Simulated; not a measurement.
# SiC/NbB2: a contact from a semiconductor to a metal

Aim: where the metal's Fermi level sits in the semiconductor's gap in SiC/NbB2, and what the stack passes. The semiconductor is SiC zinc blende(111), undoped, with its far face capped by hydrogen, and the metal is NbB2 AlB2(0001), with SiC wurtzite(0001) between them (whole bilayers). After relaxation the nearest pair at the metal is B–Si at 2.87 Å, at a slant, too long for a bond. The common net has a side of 3.09 Å, which strains the semiconductor by -0.2 %, the layer between by +0.0 % and the metal by -0.6 %, against typed lattice constants near PBE's. The first steps treat the bulk crystals alone.

Calculated with an electronic-structure code; PBE DFT, plane waves, PAW files; PAW set soft_1, in the first sound run; inputs show where later runs differ.

**1. Set-up**

Symmetry: R3m, No. 160, trigonal system. The conventional cell has a = 3.090 Å, b = 3.090 Å, c = 7.599 Å, α = 90.00°, β = 90.00°, γ = 120.00°. Si has 4 C at 1.89 to 1.90 Å nearest. Nearest to C lie 4 Si at 1.89 to 1.90 Å. Farther neighbours are not listed.

**2. Layer spacing of the electrode, 6 atoms, electrode SiC zinc blende(111)**

The electrode is held to the junction's net and relaxed along the normal; its spacing is used for the ideal lead layers.

The input, input.yaml:

```yaml
crystal:
  lattice:
    - [3.09, 0.0, 0.0]
    - [-1.545, 2.6760184977, 0.0]
    - [0.0, 0.0, 7.5986039995]
  atoms:
    - { symbol: Si, position: [0.0, 0.0, 0.0] }
    - { symbol: C, position: [0.0, 0.0, 0.25] }
    - { symbol: Si, position: [0.3333333333, 0.6666666667, 0.3333333333] }
    - { symbol: C, position: [0.3333333333, 0.6666666667, 0.5833333333] }
    - { symbol: Si, position: [0.6666666667, 0.3333333333, 0.6666666667] }
    - { symbol: C, position: [0.6666666667, 0.3333333333, 0.9166666667] }
kpoints:
  mp_grid: { grid: [12, 12, 4] }
scf:
  occupations: { method: fermi_dirac, width: 0.1 }
  max_iter: 150
hamiltonian:
  xc: pbe
  pseudopotentials: { kind: paw, paw: { folder: soft_1 } }
relax:
  f_tol: 0.01
  max_steps: 40
  cell: { fix: [a, b, angles] }
```

Started as:

```bash
$ dft run input.yaml --threads 4 --pin off --max-ram 10240MiB --backend cpu --events-out ev --progress --plain --runs-dir out
```

Numbers of over 12 decimals in the logs are rounded to 6 here.

What it wrote:

```text
Engine: dft, aarch64-unknown-linux-gnu
Pseudopotentials: kind: paw
Pseudopotential: Si, paw, valence charge 4, recommended cutoff 420 eV (normal), soft_1/Si.paw
Pseudopotential: C, paw, valence charge 4, recommended cutoff 420 eV (normal), soft_1/C.paw
Functional definition: PBE
  parameter kappa = 0.804
  parameter beta = 0.066725
  exchange = pbe_x(kappa = kappa, mu = beta*pi^2/3)
  correlation = pbe_c(beta = beta)
Crystal: 6 atoms, lattice volume = 62.832 Å³
Basis set: ecut = 420 eV, 1225 PW (Γ), exchange–correlation on 48×48×108 points (8 copies of the dense FFT grid, shifted against one another)
Bands: 18, of which v1, the nominal top of the filled ones, is band 12 counted from 1 (11 counted from 0)
Symmetry: 18 space group operations
Space group: R3m (ITA 160), of the structure as read, at distance tolerance 4.0e-5 Å
k-points: 69 of 576 (time reversal used)
Non-local potential: Si, projectors of the file, l = 0: 2, l = 1: 2, l = 2: 1
Non-local potential: C, projectors of the file, l = 0: 2, l = 1: 2, l = 2: 1
PAW form: soft (Blöchl's): semilocal exchange-correlation on the pseudo side does not see the compensation charge
PAW one-centre angular grid: Si, 110 points (default); XC on 64 Gauss nodes
PAW one-centre angular grid: C, 110 points (default); XC on 64 Gauss nodes
Initial density: superposition of atomic densities (chi_scale 0.1, normalization cell, long waves kept (reshape's long-wave potential 0.00 eV rms))
Initial wavefunctions: pseudopotential atomic-orbital guess
Functional: x = pbe(κ = 0.804, μ = 0.219515), c = pbe(β = 0.066725)
SCF iter   1: F=—  HF=-2665.879087 eV  |F-HF|=—  |Δ(HF+E_count)|=         —  Δρ=1.36e-1  dr2=1.43e1  ethr=3.10e-3  ⟨swp⟩=6.0  Hψ=7396  notcnv=0
preconditioner: auto → none  [insulator: Δε(μ)=3.252 eV  Ē_g=12.679 eV  σ=0.100 eV  W_gap=1.00  n_scr=4 (ndim 8)  ℏωp=22.9 eV  f_vac=0.000  D(μ)=0.00/eV (n_scr^D=0)  ε∞_Penn≈4.3]
SCF iter   2: F=—  HF=-2661.564669 eV  |F-HF|=—  |Δ(HF+E_count)|=    4.31e0  Δρ=3.42e-2  dr2=5.22e-1  ethr=3.10e-3  ⟨swp⟩=3.6  Hψ=3327  notcnv=0  defer=102
SCF iter   3: F=—  HF=-2661.487035 eV  |F-HF|=—  |Δ(HF+E_count)|=   7.76e-2  Δρ=1.23e-2  dr2=5.04e-2  ethr=2.18e-3  ⟨swp⟩=2.5  Hψ=1979  notcnv=0  defer=102
SCF iter   4: F=—  HF=-2661.487356 eV  |F-HF|=—  |Δ(HF+E_count)|=   3.21e-4  Δρ=4.78e-4  dr2=7.59e-5  ethr=2.10e-4  ⟨swp⟩=1.4  Hψ=1234  notcnv=0  defer=102
SCF iter   5: F=—  HF=-2661.487476 eV  |F-HF|=—  |Δ(HF+E_count)|=   1.20e-4  Δρ=8.19e-5  dr2=1.78e-6  ethr=3.16e-7  ⟨swp⟩=2.1  Hψ=2072  notcnv=0  defer=102
SCF iter   6: F=-2661.487477 eV  HF=-2661.487477 eV  |F-HF|=1.22e-8  |Δ(HF+E_count)|=   3.86e-7  Δρ=8.74e-6  dr2=2.10e-8  ethr=4.17e-10  ⟨swp⟩=5.2  Hψ=4637  notcnv=0
SCF 1 converged in 6 iterations: F = -2661.487477 eV  dr2 = 2.10e-8
  greatest PAW one-centre occupation: 0.646 electrons in one spin orbital (limit 2), on the C atom at site 5 (counted from 0), in its partial waves of l = 0
relax step   1: F+E_penalty+E_count = -2661.48747689 eV  Δ(F+E_penalty+E_count) = +0.000e0 eV  max|allowed force component| = 3.410e-2 eV/Å  Δτ_max = 0.0000 Å  P = +0.605 GPa  Ω = 62.832 Å³  fix = [a, b, alpha, beta, gamma]  reactions: a +1.294, b +1.294 GPa  (6 SCF iters, dr2 threshold 1.00e-7 eV, accepted)
Crystal: 6 atoms, lattice volume = 62.780 Å³
Initial density: handed on by an earlier stage of this run
Initial wavefunctions: those handed on with the density
iter 1 solved again at ethr=1.73e-7 eV; its pass at ethr=3.10e-3 eV (dr2=4.15e-5 eV) is discarded
SCF iter   1: F=—  HF=-2661.487738 eV  |F-HF|=—  |Δ(HF+E_count)|=         —  Δρ=2.41e-4  dr2=4.12e-5  ethr=1.73e-7  ⟨swp⟩=2.4  Hψ=7267  notcnv=0
preconditioner: auto → none  [insulator: Δε(μ)=1.367 eV  Ē_g=11.893 eV  σ=0.100 eV  W_gap=1.00  n_scr=4 (ndim 8)  ℏωp=23.0 eV  f_vac=0.000  D(μ)=0.00/eV (n_scr^D=0)  ε∞_Penn≈4.7]
SCF iter   2: F=—  HF=-2661.487695 eV  |F-HF|=—  |Δ(HF+E_count)|=   4.34e-5  Δρ=6.15e-5  dr2=1.91e-6  ethr=1.72e-7  ⟨swp⟩=2.5  Hψ=1964  notcnv=0
iter 3 did not close the SCF: its close was put off for the readings that it lacked (scf_convergence_deferred on its scf_iter line)
SCF iter   3: F=-2661.487694 eV  HF=-2661.487694 eV  |F-HF|=4.92e-9  |Δ(HF+E_count)|=   4.68e-7  Δρ=1.69e-5  dr2=1.04e-7  ethr=7.98e-9  ⟨swp⟩=2.4  Hψ=2089  notcnv=0
iter 4 did not close the SCF: its close was put off for the readings that it lacked (scf_convergence_deferred on its scf_iter line)
SCF iter   4: F=-2661.487694 eV  HF=-2661.487694 eV  |F-HF|=1.97e-9  |Δ(HF+E_count)|=   1.14e-8  Δρ=2.89e-6  dr2=2.44e-9  ethr=4.32e-10  ⟨swp⟩=2.0  Hψ=2070  notcnv=0
iter 5 did not close the SCF: its close was put off for the readings that it lacked (scf_convergence_deferred on its scf_iter line)
SCF iter   5: F=-2661.487694 eV  HF=-2661.487694 eV  |F-HF|=3.77e-11  |Δ(HF+E_count)|=   2.20e-9  Δρ=3.43e-7  dr2=4.32e-11  ethr=1.02e-11  ⟨swp⟩=2.8  Hψ=2159  notcnv=0
SCF iter   6: F=-2661.487694 eV  HF=-2661.487694 eV  |F-HF|=1.82e-12  |Δ(HF+E_count)|=  4.59e-11  Δρ=6.49e-8  dr2=1.16e-12  ethr=1.00e-12  ⟨swp⟩=1.0  Hψ=2842  notcnv=0
SCF 2 converged in 6 iterations: F = -2661.487694 eV  dr2 = 1.16e-12
relax step   2: F+E_penalty+E_count = -2661.48769417 eV  Δ(F+E_penalty+E_count) = -2.173e-4 eV  max|allowed force component| = 2.843e-2 eV/Å  Δτ_max = 0.0000 Å  P = +0.784 GPa  Ω = 62.780 Å³  energy of the carried Pulay correction = +4.657e-5 eV  fix = [a, b, alpha, beta, gamma]  reactions: a +1.330, b +1.330 GPa  (6 SCF iters, dr2 threshold 6.00e-7 eV, accepted)
Crystal: 6 atoms, lattice volume = 62.752 Å³
iter 1 solved again at ethr=8.50e-8 eV; its pass at ethr=3.10e-3 eV (dr2=2.04e-5 eV) is discarded
SCF iter   1: F=—  HF=-2661.487832 eV  |F-HF|=—  |Δ(HF+E_count)|=         —  Δρ=1.88e-4  dr2=2.23e-5  ethr=8.50e-8  ⟨swp⟩=2.4  Hψ=6993  notcnv=0
preconditioner: auto → none  [insulator: Δε(μ)=1.364 eV  Ē_g=11.896 eV  σ=0.100 eV  W_gap=1.00  n_scr=4 (ndim 8)  ℏωp=23.0 eV  f_vac=0.000  D(μ)=0.00/eV (n_scr^D=0)  ε∞_Penn≈4.7]
SCF iter   2: F=—  HF=-2661.487792 eV  |F-HF|=—  |Δ(HF+E_count)|=   3.98e-5  Δρ=5.36e-5  dr2=1.32e-6  ethr=8.50e-8  ⟨swp⟩=2.5  Hψ=1950  notcnv=0
iter 3 did not close the SCF: its close was put off for the readings that it lacked (scf_convergence_deferred on its scf_iter line)
SCF iter   3: F=-2661.487792 eV  HF=-2661.487792 eV  |F-HF|=4.19e-9  |Δ(HF+E_count)|=   4.40e-7  Δρ=1.17e-5  dr2=4.45e-8  ethr=5.50e-9  ⟨swp⟩=2.7  Hψ=2067  notcnv=0
iter 4 did not close the SCF: its close was put off for the readings that it lacked (scf_convergence_deferred on its scf_iter line)
SCF iter   4: F=-2661.487792 eV  HF=-2661.487792 eV  |F-HF|=3.19e-10  |Δ(HF+E_count)|=   1.19e-9  Δρ=2.51e-6  dr2=1.97e-9  ethr=1.86e-10  ⟨swp⟩=2.2  Hψ=2047  notcnv=0
iter 5 did not close the SCF: its close was put off for the readings that it lacked (scf_convergence_deferred on its scf_iter line)
SCF iter   5: F=-2661.487792 eV  HF=-2661.487792 eV  |F-HF|=2.00e-11  |Δ(HF+E_count)|=  4.98e-10  Δρ=2.66e-7  dr2=2.53e-11  ethr=8.21e-12  ⟨swp⟩=2.1  Hψ=2068  notcnv=0
SCF iter   6: F=-2661.487792 eV  HF=-2661.487792 eV  |F-HF|=4.55e-13  |Δ(HF+E_count)|=  2.41e-11  Δρ=4.85e-8  dr2=6.11e-13  ethr=1.00e-12  ⟨swp⟩=1.0  Hψ=2760  notcnv=0
SCF 3 converged in 6 iterations: F = -2661.487792 eV  dr2 = 6.11e-13
relax step   3: F+E_penalty+E_count = -2661.48779176 eV  Δ(F+E_penalty+E_count) = -9.759e-5 eV  max|allowed force component| = 9.669e-3 eV/Å  Δτ_max = 0.0004 Å  P = +0.879 GPa  Ω = 62.752 Å³  energy of the carried Pulay correction = +7.115e-5 eV  fix = [a, b, alpha, beta, gamma]  reactions: a +1.320, b +1.320 GPa  (6 SCF iters, dr2 threshold 2.35e-7 eV, accepted)
Initial wavefunctions: pseudopotential atomic-orbital guess (no wavefunctions were taken with the density)
iter 1 solved again at ethr=9.47e-8 eV; its pass at ethr=3.10e-3 eV (dr2=2.27e-5 eV) is discarded
SCF iter   1: F=—  HF=-2661.487755 eV  |F-HF|=—  |Δ(HF+E_count)|=         —  Δρ=5.19e-6  dr2=4.58e-9  ethr=9.47e-8  ⟨swp⟩=3.7  Hψ=11313  notcnv=0
eigensolver tolerance schedule: the retry pair's looser diagonalisation over-reported the residual by 4961.30 of it (diagonalisation noise at 0.18 of the residual, at the tolerance the schedule requests for it); recorded, not acted on — ethr = c·dr2/N_el stays at c = 1.0e-1
preconditioner: auto → none  [insulator: Δε(μ)=1.363 eV  Ē_g=11.896 eV  σ=0.100 eV  W_gap=1.00  n_scr=4 (ndim 8)  ℏωp=23.0 eV  f_vac=0.000  D(μ)=0.00/eV (n_scr^D=0)  ε∞_Penn≈4.7]
SCF iter   2: F=—  HF=-2661.487725 eV  |F-HF|=—  |Δ(HF+E_count)|=   2.97e-5  Δρ=2.87e-6  dr2=2.00e-9  ethr=1.91e-11  ⟨swp⟩=3.5  Hψ=2944  notcnv=0
SCF iter   3: F=—  HF=-2661.487725 eV  |F-HF|=—  |Δ(HF+E_count)|=  4.36e-10  Δρ=1.94e-6  dr2=6.60e-10  ethr=8.31e-12  ⟨swp⟩=1.0  Hψ=1242  notcnv=0
iter 4 did not close the SCF: its close was put off for the readings that it lacked (scf_convergence_deferred on its scf_iter line)
SCF iter   4: F=-2661.487725 eV  HF=-2661.487725 eV  |F-HF|=1.46e-11  |Δ(HF+E_count)|=  9.11e-10  Δρ=2.51e-7  dr2=1.18e-11  ethr=2.75e-12  ⟨swp⟩=2.5  Hψ=2033  notcnv=0
iter 5 did not close the SCF: its close was put off for the readings that it lacked (scf_convergence_deferred on its scf_iter line)
SCF iter   5: F=-2661.487725 eV  HF=-2661.487725 eV  |F-HF|=2.73e-12  |Δ(HF+E_count)|=  2.09e-11  Δρ=1.32e-7  dr2=6.93e-12  ethr=1.00e-12  ⟨swp⟩=1.0  Hψ=1242  notcnv=0
iter 6 did not close the SCF: its close was put off for the readings that it lacked (scf_convergence_deferred on its scf_iter line)
SCF iter   6: F=-2661.487725 eV  HF=-2661.487725 eV  |F-HF|=9.09e-13  |Δ(HF+E_count)|=    0.00e0  Δρ=5.91e-8  dr2=1.06e-12  ethr=1.00e-12  ⟨swp⟩=1.0  Hψ=1242  notcnv=0
iter 7 did not close the SCF: its close was put off for the readings that it lacked (scf_convergence_deferred on its scf_iter line)
SCF iter   7: F=-2661.487725 eV  HF=-2661.487725 eV  |F-HF|=4.55e-13  |Δ(HF+E_count)|=  9.09e-13  Δρ=3.53e-8  dr2=4.30e-13  ethr=1.00e-12  ⟨swp⟩=1.0  Hψ=1242  notcnv=0
SCF iter   8: F=-2661.487725 eV  HF=-2661.487725 eV  |F-HF|=0.00e0  |Δ(HF+E_count)|=  4.55e-13  Δρ=1.40e-8  dr2=5.57e-14  ethr=1.00e-12  ⟨swp⟩=2.0  Hψ=3478  notcnv=0
SCF 4 converged in 8 iterations: F = -2661.487725 eV  dr2 = 5.57e-14
relax step   4: F+E_penalty+E_count = -2661.48772506 eV  Δ(F+E_penalty+E_count) = +6.670e-5 eV  max|allowed force component| = 9.678e-3 eV/Å  Δτ_max = 0.0000 Å  P = +0.877 GPa  Ω = 62.752 Å³  fix = [a, b, alpha, beta, gamma]  reactions: a +1.319, b +1.319 GPa  stress off target by 6.80e-3 GPa on what of the cell is left free  SCF on the basis re-selected at this cell (its energy is not comparable with the rows above)  (8 SCF iters)
basis re-selected at this cell: Δ(F+E_penalty+E_count) = +6.670e-5 eV, ΔP = -0.002 GPa vs the last step (what re-selecting the basis moved, of the pressure what is left beyond the Pulay correction that the steps carried, after the strain that the cell walked since its last selection, with what the two solves' SCF thresholds leave and, on support functions, any second-order correction that the steps lacked; it is no m [...]
SCF converged after 8 iterations
Free energy (F): -2661.487725 eV
Harris-Foulkes:  -2661.487725 eV  (|F-HF|=0.00e0)
Internal energy: -2661.487670 eV  (E = F + TS)
E sigma→0 (E₀):  -2661.487698 eV
Entropy (-TS):   -0.000055 eV (-0.009 meV/atom)
Fermi energy:    10.123389 eV
--- Per-component energies (eV) ---
  E_band       = 83.458822
  E_kinetic    = 398.333979
  E_local      = -288.320180  (includes V_loc(G=0)·N_el)
  E_nonlocal   = 135.150140
  E_hartree    = 95.808743
  E_xc         = -316.417566
  E_vxc        = -325.322051  (∫ρ·V_xc dr)
  E_paw        = -1834.771163  (= ΣΔE_a)
  E_vpaw       = -28.000705  (= ΣTr[D̂ρ^β])
  E_aug_tail   = 0.000155  (compensation charges beyond the density's cutoff)
  E_ewald      = -851.271778
  E_smearing   = -0.000055  (= −TS)
  E_closure    = -0.000000  (closes the sum)
  Σ components = -2661.487725   (vs F -2661.487725, Δ=0.00e0)
--- Forces (eV/Å), atoms counted from 1 ---
  atom   1  Si    -0.00000000     0.00000000     0.00967845
  atom   2  C      0.00000000    -0.00000000    -0.00967727
  atom   3  Si    -0.00000000     0.00000000     0.00967845
  atom   4  C      0.00000000    -0.00000000    -0.00967727
  atom   5  Si    -0.00000000     0.00000000     0.00967845
  atom   6  C      0.00000000    -0.00000000    -0.00967727
  max |Σ_I F_I| component: 3.53e-6 eV/Å
--- Stress (GPa, compression-positive) ---
        1.318865       0.000000      -0.000000
        0.000000       1.318865      -0.000000
       -0.000000      -0.000000      -0.006797
  P = ⅓ Tr σ = 0.8770 GPa (8.770 kbar)
--- Relaxed structure (3 steps of the walk, 3 accepted, 1 SCFs on fresh bases) ---
  F+E_penalty+E_count = -2661.48772506 eV   max|allowed force component| = 9.678e-3 eV/Å   (the final SCF, on the basis selected at the relaxed cell)
  cell:  # Å, volume = 62.7519 Å³
    - [3.090000, 0, 0]
    - [-1.545000, 2.676018, 0]
    - [0, 0, 7.588904]
  atoms:
    - { symbol: Si, position: [0, 0, 4.858719526771375e-5] }
    - { symbol: C, position: [0, 0, 0.249951] }
    - { symbol: Si, position: [0.333333, 0.666667, 0.333382] }
    - { symbol: C, position: [0.333333, 0.666667, 0.583285] }
    - { symbol: Si, position: [0.666667, 0.333333, 0.666715] }
    - { symbol: C, position: [0.666667, 0.333333, 0.916618] }
```

The job ended after 15 s (4 threads of Arm Neoverse N1, shared host; peak memory 0.42 GiB).

Relaxation path:

```
step  energy less that of the first step (eV)  largest force component (eV/Å)  pressure (GPa)  volume (Å³)
   1                                   0.0000                          0.0341            0.60        62.83
   2                                  -0.0002                          0.0284            0.78        62.78
   3                                  -0.0003                          0.0097            0.88        62.75
  4*                                  -0.0002                          0.0097            0.88        62.75
```

Relaxation steps marked * repeat the geometry before them on a plane-wave basis chosen anew for their cell, so energy and pressure can jump there.

The run keeps the 18 symmetry operations that it works with, so distortions that break them were not tested.

```
     cell as run  before  after  change
           a (Å)   3.090  3.090  +0.0 %
           b (Å)   3.090  3.090  +0.0 %
           c (Å)   7.599  7.589  -0.1 %
volume (Å³/atom)   10.47  10.46  -0.1 %
```

The relaxed structure:

```xyz
6
Lattice="3.0900 0.0000 0.0000 -1.5450 2.6760 0.0000 0.0000 0.0000 7.5889" Properties=species:S:1:pos:R:3 pbc="T T T"
Si    0.0000    0.0000    0.0004
C     0.0000    0.0000    1.8969
Si    0.0000    1.7840    2.5300
C     0.0000    1.7840    4.4265
Si    1.5450    0.8920    5.0596
C     1.5450    0.8920    6.9561
```

Numbers from this step:

| Quantity | Value |
| --- | --- |
| free energy | -2661.4877 eV |
| Fermi energy | 10.12 eV |
| pressure | 0.8770 GPa |

The cell shrank by 0.1 % in volume.

[end of part 1 of 5]

[Logs are printed without paths, hosts, clocks, repeated set-up lines and the standing remarks that a program may print on its own settings, such as how far it seeks lower states.]

[Hosts, paths, dates, database ids (printed as entryN), source tags and the programs' standing remarks are cut or masked in the printed files.]
